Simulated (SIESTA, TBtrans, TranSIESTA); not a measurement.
# Transport through 1 layer of CaO(001) between Ta(100) leads, first of a series, part 2 of 5

How does the conductance change along a series of junctions, the first being 1 layer of CaO(001) between Ta(100) leads? The current runs along the third cell vector; the first and last atoms are layers of the leads.

SIESTA 5.4.2, TranSIESTA 5.4.2 and TBtrans 5.4.2; PBEsol, numerical atomic orbitals (DZP), PseudoDojo norm-conserving files converted to PSML; Green functions with half-infinite leads (the session's first sound run).

So far. Step 2 (One principal layer of the lead): SIESTA lists orbital radii in bohr. The longest on the lead's atoms, 6.74 bohr, is 3.56 Å, so two such orbitals overlap up to 7.13 Å; the nearest atoms of layers two apart are 8.63 Å apart. The projectors of the pseudopotentials let the Hamiltonian reach a little farther than the overlap.

**3. The junction at zero bias, 15 atoms, case layers 1**

This step: PBEsol, numerical atomic orbitals (DZP), PseudoDojo norm-conserving files converted to PSML; open system by non-equilibrium Green functions (TranSIESTA 5.4.2).

Now the junction itself. A periodic cycle gives a start, then the density is found from Green functions with open boundaries, summed on a complex contour that starts below the deepest valence shell.

Contents of DEV.fdf:

```
SystemLabel DEV
NumberOfAtoms 15
NumberOfSpecies 3
%block ChemicalSpeciesLabel
  1 73 Ta
  2 8 O
  3 20 Ca
%endblock ChemicalSpeciesLabel
LatticeConstant 1.0 Ang
%block LatticeVectors
  3.320000 0.000000 0.000000
  0.000000 3.320000 0.000000
  0.000000 0.000000 24.320000
%endblock LatticeVectors
AtomicCoordinatesFormat Ang
%block AtomicCoordinatesAndAtomicSpecies
  0.000000 0.000000 0.830000 1
  1.660000 1.660000 2.490000 1
  0.000000 0.000000 4.150000 1
  1.660000 1.660000 5.810000 1
  0.000000 0.000000 7.470000 1
  1.660000 1.660000 9.130000 1
  1.660000 1.660000 11.330000 2
  0.000000 0.000000 11.330000 3
  1.660000 1.660000 13.530000 1
  0.000000 0.000000 15.190000 1
  1.660000 1.660000 16.850000 1
  0.000000 0.000000 18.510000 1
  1.660000 1.660000 20.170000 1
  0.000000 0.000000 21.830000 1
  1.660000 1.660000 23.490000 1
%endblock AtomicCoordinatesAndAtomicSpecies
XC.Functional GGA
XC.Authors PBEsol
PAO.BasisSize DZP
PAO.EnergyShift 0.01 Ry
PAO.SplitNorm 0.15
Mesh.Cutoff 300 Ry
ElectronicTemperature 300 K
Spin non-polarized
MaxSCFIterations 200
SCF.MustConverge true
SCF.DM.Tolerance 0.002
SCF.H.Tolerance 0.03 eV
TS.SCF.DM.Tolerance 0.0001
TS.SCF.H.Tolerance 2.205e-04 Ry
SCF.Mixer.Method Pulay
SCF.Mixer.Weight 0.05
SCF.Mixer.History 10
WriteMullikenPop 1
%block kgrid.MonkhorstPack
  8 0 0 0.0
  0 8 0 0.0
  0 0 2 0.0
%endblock kgrid.MonkhorstPack
%block TS.Elecs
  Left
  Right
%endblock TS.Elecs
%block TS.Elec.Left
  HS ELEC.TSHS
  DM-init bulk
  chemical-potential Left
  semi-inf-direction -A3
  electrode-position 1
  bulk true
  Eta 0.0001 eV
  Out-of-core true
  tbt.Out-of-core false
%endblock TS.Elec.Left
%block TS.Elec.Right
  HS ELEC.TSHS
  DM-init bulk
  chemical-potential Right
  semi-inf-direction +A3
  electrode-position end -1
  bulk true
  Eta 0.0001 eV
  Out-of-core true
  tbt.Out-of-core false
%endblock TS.Elec.Right
%block TS.ChemPots
  Left
  Right
%endblock TS.ChemPots
%block TS.ChemPot.Left
  mu V/2
  contour.eq
    begin
      C-Left
      T-Left
    end
%endblock TS.ChemPot.Left
%block TS.Contour.C-Left
  part circle
  from -90.0 eV + V/2 to -10 kT + V/2
  points 40
  method g-legendre
%endblock TS.Contour.C-Left
%block TS.Contour.T-Left
  part tail
  from prev to inf
  points 10
  method g-fermi
%endblock TS.Contour.T-Left
%block TS.ChemPot.Right
  mu -V/2
  contour.eq
    begin
      C-Right
      T-Right
    end
%endblock TS.ChemPot.Right
%block TS.Contour.C-Right
  part circle
  from -90.0 eV - V/2 to -10 kT - V/2
  points 40
  method g-legendre
%endblock TS.Contour.C-Right
%block TS.Contour.T-Right
  part tail
  from prev to inf
  points 10
  method g-fermi
%endblock TS.Contour.T-Right
TS.Elecs.Neglect.Principal true
TS.Contours.Eq.Pole 2.5 eV
%block TS.Contours.nEq
  neq
%endblock TS.Contours.nEq
%block TS.Contour.nEq.neq
  part line
  from -|V|/2 - 5 kT to |V|/2 + 5 kT
  delta 0.02 eV
  method mid-rule
%endblock TS.Contour.nEq.neq
Diag.ParallelOverK true
SaveElectrostaticPotential true
DM.UseSaveDM true
SolutionMethod transiesta
TS.Voltage 0 eV
TS.SCF.dQ.Converge false
TS.Contours.nEq.Eta 0.005 eV
```

On the command line:

```
$ OMP_NUM_THREADS=1 mpirun -n 4 siesta DEV.fdf > s0.scf0.out
```

Log:

```text
[set-up: chosen lines alone; mixer, timer, moment and ruler lines and repeats of a warning are left out throughout]
                           *  WELCOME TO SIESTA  *
reinit: Reading from file DEV.fdf
reinit: System Label: DEV
Semicore shell(s) with  8 electrons included in the valence for Ta
Semicore shell(s) with  8 electrons included in the valence for Ca
# WARNING: This information might be incomplete!
siesta: System type = bulk
initatomlists: Number of atoms, orbitals, and projectors:     15   269   447
redata: Spin configuration                          = none
redata: Mesh Cutoff                                 =   300.0000 Ry
redata: Max. number of SCF Iter                     =      200
Total number of electrons:   185.000000
siesta: k-grid: Number of k-points = 77
Electrode: Left has very few k-points in the semi-infinite direction, at least 20 is recommended.
ts: Voltage                                         =    0.0000 Volts
ts: Electronic temperature                          =  300.000000 K
ts: Solution method                                 =    BTD
ts:           >> Electrodes <<
ts: >> Left
ts:   Semi-infinite direction for electrode         = negative wrt. E3
ts:   Chemical shift                                =    0.000000 eV
ts:   Electronic temperature                        =  300.000000 K
ts:   Bulk H, S in electrode region                 =    T
ts: >> Right
ts:   Semi-infinite direction for electrode         = positive wrt. E3
ts:   Chemical shift                                =    0.000000 eV
ts:   Electronic temperature                        =  300.000000 K
ts:   Bulk H, S in electrode region                 =    T
ts:            >> Residual contour <<
ts:    Number of poles                              =   16
ts:          >> Equilibrium contour <<
 Left principal cell is perfect!
 Right principal cell is perfect!
Attempting to read DM, EDM from TSDE file... Failed...
Attempting to read DM from file... Failed...
transiesta: Initialization run using siesta
InitMesh: MESH = 36 x 36 x 256 = 331776
InitMesh: Mesh cutoff (required, used) =   300.000   306.235 Ry
[...]
iscf     Eharris(eV)        E_KS(eV)     FreeEng(eV)     dDmax    Ef(eV) dHmax(eV)
   scf:    1   -24454.226460   -24490.640995   -24490.674780  1.295141 -2.893395 41.803975
   scf:    2   -23224.235115   -24112.736410   -24112.776125  0.759939 -3.670694254.091234
   scf:    3   -24528.577019   -24501.572710   -24501.607205  0.625818 -2.990493 17.854265
   scf:    4   -24503.502980   -24502.734158   -24502.770036  0.035592 -3.003977 10.118076
   scf:    5   -24513.175801   -24509.161094   -24509.195027  0.130145 -3.302867  4.630006
   scf:    6   -24507.794125   -24508.979423   -24509.013995  0.041131 -3.356964 12.346778
   scf:    7   -24508.731553   -24509.042205   -24509.077203  0.018948 -3.385723 14.140278
   scf:    8   -24510.322730   -24510.935239   -24510.973171  0.078219 -3.699752  5.380024
   scf:    9   -24509.570400   -24510.868792   -24510.906684  0.043069 -3.683717  7.879763
   scf:   10   -24511.134766   -24511.024297   -24511.062163  0.019059 -3.731511  6.401793
   scf:   11   -24510.738013   -24511.214304   -24511.252408  0.024201 -3.773591  3.556386
   scf:   12   -24511.079246   -24511.268613   -24511.306818  0.013502 -3.761058  2.374701
   scf:   13   -24511.308879   -24511.307982   -24511.346175  0.005418 -3.767336  0.208626
   scf:   14   -24511.308062   -24511.308228   -24511.346408  0.001348 -3.769954  0.354022
   scf:   15   -24511.309416   -24511.308951   -24511.347077  0.001621 -3.771581  0.145459
   scf:   16   -24511.309875   -24511.309453   -24511.347505  0.002518 -3.774235  0.082945
   scf:   17   -24511.309725   -24511.309617   -24511.347645  0.002932 -3.778825  0.020965
   scf:   18   -24511.309627   -24511.309623   -24511.347651  0.000139 -3.778853  0.022234
SCF Convergence by DM+H criterion
max |DM_out - DM_in|         :     0.0001392902
max |H_out - H_in|      (eV) :     0.0222335910
SCF cycle converged after 18 iterations
[...]
*  WELCOME TO TRANSIESTA  *
[...]
transiesta: Initializing bulk DM in electrodes.
[...]
transiesta: Charge distribution, target =    185.00000
Total charge                  [Q]  :    184.97958
Device                        [D]  :     79.00814
Left                          [E1] :    50.00764
Left                 / device [C1] :     1.98032
Right                         [E2] :    50.00764
Right                / device [C2] :     1.98349
Other                         [O]  :      1.99236
Excess charge                [dQ]  : -2.04200E-02
ts-q:         D        E1        C1        E2        C2         dQ
ts-q:    79.307    50.008     2.098    50.008     2.079  0.492E+00
[...]
iscf     Eharris(eV)        E_KS(eV)     FreeEng(eV)     dDmax    Ef(eV) dHmax(eV)
ts-scf:    1   -29198.572840   -29194.960807   -29194.960807  0.130002 -3.778853  5.949737
ts-q:  1002.430    50.008  -649.818    50.008 -1203.199 -0.934E+03
ts-scf:    2 15093283.988454  3220924.369445  3220924.369445589.941521 -3.778853**********
ts-q:    79.047    50.008     0.871    50.008     2.146 -0.929E+00
[... further lines left out ...]
ts-q:    79.048    50.008     2.000    50.008     1.982  0.388E-01
ts-scf:   23   -29190.612237   -29190.859807   -29190.859807  0.006291 -3.778853  0.637015
ts-q:    79.061    50.008     2.003    50.008     1.992  0.643E-01
ts-scf:   24   -29191.290541   -29191.079814   -29191.079814  0.005806 -3.778853  0.746624
ts-q:    79.047    50.008     2.001    50.008     1.987  0.417E-01
ts-scf:   25   -29190.504090   -29190.792104   -29190.792104  0.008292 -3.778853  0.572710
ts-q:    79.043    50.008     1.993    50.008     1.985  0.292E-01
ts-scf:   26   -29190.307405   -29190.550660   -29190.550660  0.006165 -3.778853  0.458759
ts-q:    79.021    50.008     1.990    50.008     1.978 -0.374E-02
ts-scf:   27   -29189.817230   -29190.188744   -29190.188744  0.011561 -3.778853  0.160256
ts-q:    79.029    50.008     1.992    50.008     1.982  0.106E-01
ts-scf:   28   -29190.523498   -29190.355986   -29190.355986  0.004758 -3.778853  0.119042
ts-q:    79.024    50.008     1.989    50.008     1.979 -0.282E-04
ts-scf:   29   -29190.030397   -29190.194057   -29190.194057  0.002231 -3.778853  0.012997
ts-q:    79.024    50.008     1.989    50.008     1.980  0.128E-02
ts-scf:   30   -29190.230508   -29190.212230   -29190.212230  0.001062 -3.778853  0.054685
ts-q:    79.023    50.008     1.989    50.008     1.979 -0.788E-03
ts-scf:   31   -29190.153112   -29190.182854   -29190.182854  0.001051 -3.778853  0.021003
ts-q:    79.024    50.008     1.989    50.008     1.979 -0.121E-03
ts-scf:   32   -29190.201884   -29190.192327   -29190.192327  0.000384 -3.778853  0.002870
ts-q:    79.024    50.008     1.989    50.008     1.979 -0.607E-04
ts-scf:   33   -29190.189247   -29190.190783   -29190.190783  0.000146 -3.778853  0.005698
ts-q:    79.024    50.008     1.989    50.008     1.979 -0.308E-03
ts-scf:   34   -29190.182200   -29190.186508   -29190.186508  0.000058 -3.778853  0.001927
SCF Convergence by DM+H criterion
max |DM_out - DM_in|         :     0.0000580960
max |H_out - H_in|      (eV) :     0.0019266392
     Q(TS) - Q(dev)          :    -0.0003075667
SCF cycle converged after 34 iterations
[...]
siesta: E_KS(eV) =           -24511.4107
[...]
Max    1.961884    constrained
[...]
Max    1.961884    constrained
[...]
transiesta: Charge distribution, target =    185.00000
Total charge                  [Q]  :    184.99969
Device                        [D]  :     79.02390
Left                          [E1] :    50.00764
Left                 / device [C1] :     1.98920
Right                         [E2] :    50.00764
Right                / device [C2] :     1.97896
Other                         [O]  :      1.99236
Excess charge                [dQ]  : -3.07567E-04
[...]
siesta: Final energy (eV):
siesta:  Band Struct. =   -5526.625557
siesta:       Kinetic =    6701.196325
siesta:       Hartree =    3229.612291
siesta:         Edftu =       0.000000
siesta:       Eso     =       0.000000
siesta:    Ext. field =       0.000000
siesta:         Exch. =   -5091.393830
siesta:         Corr. =    -409.545456
siesta:     Bulk bias =       0.000000
siesta:   Exch.-corr. =   -5500.939285
siesta:  Ion-electron =  -14778.969102
siesta:       Ion-ion =  -14162.310911
siesta:       Ekinion =       0.000000
siesta: D3 dispersion =       0.000000
siesta:         Total =  -24511.410683
ts:         E-dN  =       0.000000
ts:     Band Stru =   -2387.670424
ts:       Kinetic =    3004.462089
ts:      Ion-elec =  -15761.010692
ts:         Total =  -29190.186508
siesta:         Fermi =      -3.778853
siesta: Atomic forces (eV/Ang):
siesta:      1   -0.000000   -0.000000    0.002715
siesta:      2    0.000000    0.000000    0.013712
siesta:      3    0.000001    0.000003   -0.032045
siesta:      4   -0.000001   -0.000003    0.437162
siesta:      5    0.000000    0.000000    0.662749
siesta:      6    0.000000    0.000000   -1.922282
siesta:      7   -0.000000   -0.000001    0.008278
siesta:      8   -0.000000    0.000002   -0.004811
siesta:      9    0.000000    0.000000    1.961884
siesta:     10    0.000000   -0.000000   -0.980625
siesta:     11   -0.000000    0.000000   -0.081676
siesta:     12   -0.000001   -0.000003   -0.041296
siesta:     13    0.000001    0.000002   -0.011456
siesta:     14    0.000000    0.000000    0.000095
siesta:     15   -0.000000   -0.000000   -0.001930
siesta: ----------------------------------------
siesta:    Tot    0.000000   -0.000000    0.010472
[...]
WARNING: BASIS_ENTHALPY and BASIS_HARRIS_ENTHALPY files are deprecated. They will be removed in future releases.
[...]
Mulliken Atomic Populations:
Atom #   charge [q] valence [e]  Species
     1    -0.000000   13.000000  Ta
     2    -0.000037   13.000037  Ta
     3    -0.002309   13.002309  Ta
     4     0.003928   12.996072  Ta
     5     0.070953   12.929047  Ta
     6    -0.115357   13.115357  Ta
     7    -0.735591    6.735591  O
     8     0.821449    9.178551  Ca
     9    -0.113510   13.113510  Ta
    10     0.073394   12.926606  Ta
    11    -0.009317   13.009317  Ta
    12     0.006798   12.993202  Ta
    13    -0.000082   13.000082  Ta
    14    -0.000011   13.000011  Ta
    15    -0.000000   13.000000  Ta
--------------------
 Total     0.000308
[...]
Job completed
Job completed
```

Wall time 4.3 min (4 MPI ranks of Arm Neoverse V1, shared host); peak memory 1.1 GiB.

Numbers from this step:

- orbitals: 269
- excess charge of the open region: -3.08e-4 e

The open region is not held to a fixed charge; it ends 3.1e-4 electron under neutrality, which is small. The largest force on an atom between the electrode layers and over 3 Å from them is 2.0 eV/Å, so this geometry lies well off its minimum at this level.

(Continued in part 3 of 5.)

[Logs are printed without paths, hosts, clocks, repeated set-up lines and the standing remarks that a program may print on its own settings, such as how far it seeks lower states.]

[Hosts, paths, dates, database ids (printed as entryN), source tags and the programs' standing remarks are cut or masked in the printed files.]

[The hand estimate by Mott's formula is printed only where it lies within 25 % of the full integral.]
